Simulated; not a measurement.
**Tc(0001) + 3 layers Pd(111) / 4.0 Å vacuum / Tc(0001): current against voltage**

The cell holds 27 atoms: 24 Tc and 3 Pd. Cell: a = 2.740 Å, b = 2.740 Å, c = 73.135 Å, α = 90.0°, β = 90.0°, γ = 120.0°. It derives from Tc and Pd. Regions: left lead, 15 atoms (12 Tc and 3 Pd); right lead, 12 atoms (12 Tc). Vacuum lies along c.

| Quantity | Value |
| --- | --- |
| method | plane-wave DFT, PBE, PAW files; density and current solved under bias between two reservoirs (Landauer), atoms on ideal sites; PAW set dft+soft_1 (and 1 further level or step) |
| program | unnamed code |
| settings of one run | cutoff 500 eV, 8×8×1 k-mesh, Fermi-Dirac occupations, smearing width 0.1 eV, lead face Tc(0001), overlayer Pd(111), overlayer layers 3, gap 4 A, plane to plane, PAW set dft+soft 1 |
| cost | 1 run, 34 min in all on 4 threads of Arm Neoverse V2, shared host (the runs of this entry) |
| notes | The program’s warnings: xc potential rough in thin density. |
| conductance at 0 V | 1.6e14 S/m² |
| current density at -1 V | -1.29e14 A/m² |
| current density at -0.5 V | -5.63e13 A/m² |
| current density at 0.5 V | 8.31e13 A/m² |
| current density at 1 V | 1.88e14 A/m² |
| voltage drop at 1 V | 0.876 V |

The junction passes 1.9e14 A/m² at 1 V and has a conductance of 1.6e14 S/m² at 0 V. With 0.14 G0 per surface cell the junction lies between tunnelling and contact.

[Hosts, paths, dates, database ids (printed as entryN), source tags and the programs' standing remarks are cut or masked in the printed files.]
